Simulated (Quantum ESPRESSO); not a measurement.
## K2MnSe2: parallel and opposed starts

Does K2MnSe2 prefer parallel or opposed moments?

Main program and level: Quantum ESPRESSO 7.5; LDA; plane waves with GBRV 1.5 LDA potentials, no spin-orbit coupling.

### Step 1. The structure

Symmetry: Ibam, No. 72, orthorhombic system. Conventional cell: a = 7.166 Å, b = 13.193 Å, c = 6.440 Å, α = 90.00°, β = 90.00°, γ = 90.00°. Nearest to K lie 6 Se at 3.28 to 3.89 Å and 2 Mn at 3.50 Å. Nearest to Mn lie 4 Se at 2.56 Å. Se has 2 Mn at 2.56 Å and 6 K at 3.28 to 3.89 Å nearest. Farther neighbours and most contacts between anions are not listed.

The cell comes from the Crystallography Open Database.

### Step 2. Start 1: ferro ++

The signs are those of the starting moments on the seeded atoms, the atoms that are given a moment.

Input file pw.in:

```
&CONTROL
  calculation = 'scf'
  prefix = 'pwscf'
  outdir = './tmp'
  pseudo_dir = './pseudo'
  disk_io = 'nowf'
/
&SYSTEM
  ibrav = 0
  celldm(1) = 8
  nat = 10
  ntyp = 3
  ecutwfc = 40
  ecutrho = 280
  nbnd = 64
  occupations = 'smearing'
  smearing = 'fd'
  degauss = 0.00367493
  nspin = 2
  starting_magnetization(1) = 0
  starting_magnetization(2) = 0.3
  starting_magnetization(3) = 0
/
&ELECTRONS
  conv_thr = 2d-08
  electron_maxstep = 150
  mixing_beta = 0.3
/
ATOMIC_SPECIES
K      39.0983 k_lda_v1.4.uspp.F.UPF
Mn     54.9380 mn_lda_v1.5.uspp.F.UPF
Se     78.9710 se_lda_v1.uspp.F.UPF
CELL_PARAMETERS alat
  -0.8463610880668    1.5581972976367    0.7606147651619
   0.8463610880668   -1.5581972976367    0.7606147651619
   0.8463610880668    1.5581972976367   -0.7606147651619
ATOMIC_POSITIONS crystal
K       0.1463900000    0.3393000000    0.4856900000
K       0.8536100000    0.6607000000    0.5143100000
K       0.3536100000    0.8393000000    0.1929100000
K       0.6463900000    0.1607000000    0.8070900000
Mn      0.2500000000    0.2500000000    0.0000000000
Mn      0.7500000000    0.7500000000    0.0000000000
Se      0.8940800000    0.1982700000    0.0923500000
Se      0.1059200000    0.8017300000    0.9076500000
Se      0.6059200000    0.6982700000    0.3041900000
Se      0.3940800000    0.3017300000    0.6958100000
K_POINTS automatic
4 4 4 0 0 0
```

Started as:

```bash
> OMP_NUM_THREADS=1 mpirun -n 4 pw.x -nk 4 -in pw.in > pw.out
```

The program printed:

```text
Program PWSCF v.7.5 starts

     Message from routine setup:
     using ibrav=0 with symmetry is DISCOURAGED, use correct ibrav instead

     K-points division:     npool     =       4
     Subspace diagonalization in iterative solution of the eigenvalue problem:

     G-vector sticks info
     --------------------
     sticks:   dense  smooth     PW     G-vecs:    dense   smooth      PW
     Sum        3855    2205    683               162591    70217   12267

     Using Slab Decomposition

     bravais-lattice index     =            0
     lattice parameter (alat)  =       8.0000  a.u.
     unit-cell volume          =    2054.3424 (a.u.)^3
     number of atoms/cell      =           10
     number of atomic types    =            3
     number of electrons       =        90.00
     number of Kohn-Sham states=           64
     kinetic-energy cutoff     =      40.0000  Ry
     charge density cutoff     =     280.0000  Ry
     scf convergence threshold =      2.0E-08
     mixing beta               =       0.3000
     number of iterations used =            8  plain     mixing
     Exchange-correlation= SLA  PZ   NOGX NOGC
                           (   1   1   0   0   0   0   0)

     celldm(1)=   8.000000  celldm(2)=   0.000000  celldm(3)=   0.000000
     celldm(4)=   0.000000  celldm(5)=   0.000000  celldm(6)=   0.000000

     crystal axes: (cart. coord. in units of alat)
               a(1) = (  -0.846361   1.558197   0.760615 )
               a(2) = (   0.846361  -1.558197   0.760615 )
               a(3) = (   0.846361   1.558197  -0.760615 )

     reciprocal axes: (cart. coord. in units 2 pi/alat)
               b(1) = (  0.000000  0.320884  0.657363 )
               b(2) = (  0.590764 -0.000000  0.657363 )
               b(3) = (  0.590764  0.320884  0.000000 )

     PseudoPot. # 1 for K  read from file:
     k_lda_v1.4.uspp.F.UPF
     Pseudo is Ultrasoft + core correction, Zval =  9.0
     Generated by new atomic code, or converted to UPF format
     Using radial grid of  841 points,  6 beta functions with:
                l(1) =   0
                l(2) =   0
                l(3) =   1
                l(4) =   1
                l(5) =   2
                l(6) =   2
     Q(r) pseudized with  6 coefficients,  rinner =    1.500   1.500   1.500
                                                       1.500   1.500

     PseudoPot. # 2 for Mn read from file:
     mn_lda_v1.5.uspp.F.UPF
     Pseudo is Ultrasoft + core correction, Zval = 15.0
     Generated by new atomic code, or converted to UPF format
     Using radial grid of  859 points,  6 beta functions with:
                l(1) =   0
                l(2) =   0
                l(3) =   1
                l(4) =   1
                l(5) =   2
                l(6) =   2
     Q(r) pseudized with  8 coefficients,  rinner =    0.950   0.950   0.950
                                                       0.950   0.950

     PseudoPot. # 3 for Se read from file:
     se_lda_v1.uspp.F.UPF
     Pseudo is Ultrasoft + core correction, Zval =  6.0
     Generated by new atomic code, or converted to UPF format
     Using radial grid of  877 points,  6 beta functions with:
                l(1) =   0
                l(2) =   0
                l(3) =   1
                l(4) =   1
                l(5) =   2
                l(6) =   2
     Q(r) pseudized with  8 coefficients,  rinner =    1.300   1.300   1.300
                                                       1.300   1.300

     atomic species   valence    mass     pseudopotential
     K                 9.00    39.09830     K ( 1.00)
     Mn               15.00    54.93800     Mn( 1.00)
     Se                6.00    78.97100     Se( 1.00)

     Starting magnetic structure
     atomic species   magnetization
     K               0.000
     Mn              0.300
     Se              0.000

      8 Sym. Ops., with inversion, found ( 4 have fractional translation)

   Cartesian axes

     site n.     atom                  positions (alat units)
         1        K      tau(   1) = (   0.5743406   0.4562090   0.0000000  )
         2        K      tau(   2) = (   0.2720205   1.1019883   0.7606148  )
         3        K      tau(   3) = (   0.5743406  -0.4562090   0.7606148  )
         4        K      tau(   4) = (   0.2720205   2.0144063   0.0000000  )
         5        Mn     tau(   5) = (   0.0000000   0.0000000   0.3803074  )
         6        Mn     tau(   6) = (   0.0000000   0.0000000   1.1409221  )
         7        Se     tau(   7) = (  -0.5107451   1.2281088   0.7606148  )
         8        Se     tau(   8) = (   1.3571062   0.3300885   0.0000000  )
         9        Se     tau(   9) = (   0.3356160   0.3300885   0.7606148  )
        10        Se     tau(  10) = (   0.5107451   1.2281088  -0.0000000  )

     number of k points=    18  Fermi-Dirac smearing, width (Ry)=  0.0037
                       cart. coord. in units 2pi/alat
        k(    1) = (   0.0000000   0.0000000   0.0000000), wk =   0.0156250
        k(    2) = (   0.1476911   0.0802209   0.0000000), wk =   0.0625000
        k(    3) = (  -0.2953822  -0.1604418   0.0000000), wk =   0.0312500
        k(    4) = (   0.1476911  -0.0000000   0.1643407), wk =   0.0625000
        k(    5) = (   0.2953822   0.0802209   0.1643407), wk =   0.1250000
        [... 13 further k-points ...]

     Dense  grid:   162591 G-vectors     FFT dimensions: (  90,  90,  90)

     Smooth grid:    70217 G-vectors     FFT dimensions: (  64,  64,  64)

     Check: negative core charge=   -0.000012
     Generating pointlists ...
     new r_m :   0.3195 (alat units)  2.5559 (a.u.) for type    1
     new r_m :   0.2496 (alat units)  1.9971 (a.u.) for type    2
     new r_m :   0.2496 (alat units)  1.9971 (a.u.) for type    3

     Initial potential from superposition of free atoms

     starting charge      86.9885, renormalised to      90.0000
     Starting wfcs are   74 randomized atomic wfcs

     Self-consistent Calculation

     iteration #  1     ecut=    40.00 Ry     beta= 0.30
     Davidson diagonalization with overlap
     ethr =  1.00E-02,  avg # of iterations =  6.1

     total energy              =    -821.55779440 Ry
     estimated scf accuracy    <       6.19642313 Ry

     total magnetization       =     8.72 Bohr mag/cell
     absolute magnetization    =     8.79 Bohr mag/cell

     iteration #  2     ecut=    40.00 Ry     beta= 0.30
     Davidson diagonalization with overlap
     ethr =  6.88E-03,  avg # of iterations =  3.5

     total energy              =    -821.05228240 Ry
     estimated scf accuracy    <      22.19499147 Ry

     total magnetization       =     3.33 Bohr mag/cell
     absolute magnetization    =     3.39 Bohr mag/cell

     iteration #  3     ecut=    40.00 Ry     beta= 0.30
     Davidson diagonalization with overlap
     ethr =  6.88E-03,  avg # of iterations =  1.9

     total energy              =    -823.53641166 Ry
     estimated scf accuracy    <       0.52137531 Ry

     total magnetization       =    10.00 Bohr mag/cell
     absolute magnetization    =    10.01 Bohr mag/cell

     [... further iterations left out ...]

     iteration # 11     ecut=    40.00 Ry     beta= 0.30
     Davidson diagonalization with overlap
     ethr =  9.59E-09,  avg # of iterations =  1.5

     negative rho (up, down):  0.000E+00 1.566E-04

     total energy              =    -823.56543783 Ry
     estimated scf accuracy    <       0.00000267 Ry

     total magnetization       =    10.00 Bohr mag/cell
     absolute magnetization    =    10.01 Bohr mag/cell

     iteration # 12     ecut=    40.00 Ry     beta= 0.30
     Davidson diagonalization with overlap
     ethr =  2.97E-09,  avg # of iterations =  4.4

     negative rho (up, down):  0.000E+00 1.566E-04

     total energy              =    -823.56543883 Ry
     estimated scf accuracy    <       0.00000003 Ry

     total magnetization       =    10.00 Bohr mag/cell
     absolute magnetization    =    10.01 Bohr mag/cell

     iteration # 13     ecut=    40.00 Ry     beta= 0.30
     Davidson diagonalization with overlap
     c_bands:  2 eigenvalues not converged
     ethr =  2.81E-11,  avg # of iterations = 21.1

     negative rho (up, down):  0.000E+00 1.561E-04

     total energy              =    -823.56543924 Ry
     estimated scf accuracy    <       0.00000003 Ry

     total magnetization       =    10.00 Bohr mag/cell
     absolute magnetization    =    10.01 Bohr mag/cell

     iteration # 14     ecut=    40.00 Ry     beta= 0.30
     Davidson diagonalization with overlap
     ethr =  2.81E-11,  avg # of iterations =  2.2

     negative rho (up, down):  0.000E+00 1.559E-04

     Magnetic moment per site  (integrated on atomic sphere of radius R)
     atom   1 (R=0.319)  charge=  7.9515  magn=  0.0204
     atom   2 (R=0.319)  charge=  7.9515  magn=  0.0204
     atom   3 (R=0.319)  charge=  7.9515  magn=  0.0204
     atom   4 (R=0.319)  charge=  7.9515  magn=  0.0204
     atom   5 (R=0.250)  charge= 13.2096  magn=  4.1034
     atom   6 (R=0.250)  charge= 13.2096  magn=  4.1034
     atom   7 (R=0.250)  charge=  3.9172  magn=  0.0956
     atom   8 (R=0.250)  charge=  3.9172  magn=  0.0956
     atom   9 (R=0.250)  charge=  3.9172  magn=  0.0956
     atom  10 (R=0.250)  charge=  3.9172  magn=  0.0956

     End of self-consistent calculation

     [... lines left out ...]
     the Fermi energy is     4.9290 ev

!    total energy              =    -823.56543925 Ry
     estimated scf accuracy    <          2.4E-09 Ry
     smearing contrib. (-TS)   =      -0.00001002 Ry
     internal energy E=F+TS    =    -823.56542923 Ry

     The total energy is F=E-TS. E is the sum of the following terms:
     one-electron contribution =    -526.92983684 Ry
     hartree contribution      =     285.06664842 Ry
     xc contribution           =    -205.50458156 Ry
     ewald contribution        =    -376.19765926 Ry

     total magnetization       =    10.00 Bohr mag/cell
     absolute magnetization    =    10.01 Bohr mag/cell

     convergence has been achieved in  14 iterations

=------------------------------------------------------------------------------=
   JOB DONE.
=------------------------------------------------------------------------------=
```

Run time: 3.8 min. Hardware: 4 MPI ranks of Arm Neoverse V2, shared host; peak memory 1.6 GiB.

Spin moment in the atom's sphere by atom:

```tsv
atom	spin moment in the atom's sphere (μB)
K1	0.02
K2	0.02
K3	0.02
K4	0.02
Mn5	4.10
Mn6	4.10
Se7	0.10
Se8	0.10
Se9	0.10
Se10	0.10
```

Read from the output:

* smearing term TS: 1.36e-4 eV
* magnetization: 10 μB
* absolute magnetization: 10.01 μB
* final state: ferromagnetic

Spin density in the ab plane of the conventional cell at fractional z = 0.000, with atoms of K and Se within 0.2 Å of it.

Values in units of 1e-2 e/Å³, 13 rows by 16 columns, each cell a mean:
```
 0.6 -0.1  0.1  1.0  2.1  1.5  0.7  0.3  0.2  0.1  0.1  0.1  0.1  0.3  0.8  1.1
 0.2  1.5  1.9  3.6  1.5  2.0  1.0  0.4  0.1  0.2  0.4  0.2  0.1  0.1  0.1  0.1
 0.3  1.0  1.7  1.7  1.1  0.7  0.4  0.2  0.1  0.2  0.3  0.2  0.1  0.1  0.1  0.1
 0.1  0.2  0.2  0.2  0.2  0.2  0.1  0.1  0.2  0.5  0.9  0.9  0.7  0.5  0.3  0.2
 0.1  0.3  0.5  0.3  0.1  0.1  0.1  0.0  0.4  1.8  2.5  2.8  1.4  1.4  0.8  0.4
 0.2  0.1  0.2  0.1  0.1  0.3  0.6  0.6  0.2  0.0  0.4  2.6  2.5  2.2  1.0  0.4
 0.2  0.3  0.5  0.6  0.5  0.1  0.3  1.2  1.5  0.8  0.2  0.2  0.4  0.3  0.3  0.2
 0.3  0.8  1.8  2.7  2.9  1.8  0.5  0.0  0.3  0.5  0.4  0.1  0.1  0.2  0.1  0.1
 0.2  0.5  1.0  1.4  1.6  2.4  2.3  0.8  0.1  0.0  0.0  0.1  0.3  0.4  0.4  0.1
 0.1  0.2  0.3  0.5  0.6  0.7  0.5  0.3  0.1  0.1  0.2  0.3  0.3  0.3  0.2  0.2
 0.1  0.1  0.1  0.1  0.2  0.3  0.4  0.1  0.2  0.4  0.7  1.1  1.7  2.3  1.7  0.6
 0.1  0.2  0.2  0.1  0.1  0.3  0.2  0.1  0.3  0.8  1.8  2.3  2.4  2.0  1.5  0.4
 1.3  1.0  0.4  0.1  0.1  0.1  0.1  0.2  0.2  0.4  0.9  1.6  1.3  0.3 -0.1  0.6
```
Columns run along a (7.2 Å), rows up along b (13.2 Å), edges of the conventional cell, whose origin can differ from the input's. Atoms in or near the plane, at fractional coordinates: K at (0.34, 0.15), K at (0.66, 0.85), K at (0.84, 0.35), K at (0.16, 0.65), Se at (0.20, 0.89), Se at (0.80, 0.11), Se at (0.70, 0.61), Se at (0.30, 0.39).

Valence density in the ab plane of the conventional cell at fractional z = 0.000, with atoms of K and Se within 0.2 Å of it. It is the smooth field of the valence electrons, not physical close to the nuclei.

Values in e/Å³, 13 rows by 16 columns, each cell a mean:
```
0.2 0.4 0.6 0.5 0.5 0.3 0.1 0.0 0.0 0.1 0.2 0.2 0.1 0.1 0.1 0.1
0.2 0.6 0.6 1.3 0.6 0.5 0.2 0.1 0.4 1.9 2.6 2.6 0.9 0.1 0.0 0.1
0.1 0.2 0.3 0.4 0.3 0.1 0.1 0.0 0.2 1.1 1.9 1.6 0.5 0.1 0.0 0.0
0.1 0.4 0.8 0.6 0.2 0.0 0.0 0.0 0.0 0.1 0.2 0.2 0.1 0.1 0.0 0.0
0.4 2.4 3.1 3.2 1.1 0.1 0.0 0.1 0.2 0.5 0.6 0.8 0.6 0.4 0.1 0.1
0.1 0.4 0.8 0.7 0.2 0.1 0.1 0.1 0.2 0.6 0.6 1.0 0.6 0.4 0.1 0.1
0.0 0.0 0.1 0.2 0.3 0.3 0.2 0.2 0.1 0.2 0.2 0.2 0.1 0.1 0.0 0.0
0.1 0.1 0.3 0.7 0.9 0.9 0.7 0.4 0.1 0.1 0.1 0.2 0.9 1.4 1.0 0.3
0.1 0.1 0.2 0.5 0.6 0.6 0.5 0.2 0.1 0.0 0.1 0.5 2.5 2.8 2.8 0.9
0.0 0.0 0.0 0.1 0.1 0.1 0.1 0.1 0.0 0.0 0.0 0.1 0.2 0.4 0.3 0.1
0.0 0.0 0.0 0.3 1.7 2.2 2.0 0.6 0.1 0.1 0.1 0.3 0.5 0.5 0.3 0.1
0.1 0.1 0.1 0.4 1.8 2.3 2.0 0.6 0.1 0.1 0.4 0.8 0.8 0.8 0.7 0.4
0.1 0.1 0.1 0.1 0.1 0.1 0.1 0.0 0.0 0.1 0.2 0.4 0.5 0.5 0.4 0.2
```
Columns run along a (7.2 Å), rows up along b (13.2 Å), edges of the conventional cell, whose origin can differ from the input's. Atoms in or near the plane, at fractional coordinates: K at (0.34, 0.15), K at (0.66, 0.85), K at (0.84, 0.35), K at (0.16, 0.65), Se at (0.20, 0.89), Se at (0.80, 0.11), Se at (0.70, 0.61), Se at (0.30, 0.39).

(Part 1 of 2 ends here.)

[Logs and program files are shortened in this print: banners, set-up blocks, solver, clock and traceback lines can be left out without a mark of their own.]

[Logs are printed without paths, hosts, clocks, repeated set-up lines and the standing remarks that a program may print on its own settings, such as how far it seeks lower states.]

[Hosts, paths, dates, database ids (printed as entryN), source tags and the programs' standing remarks are cut or masked in the printed files.]

[Where a cell is said to come from a database of computed structures, the database is the Materials Project.]
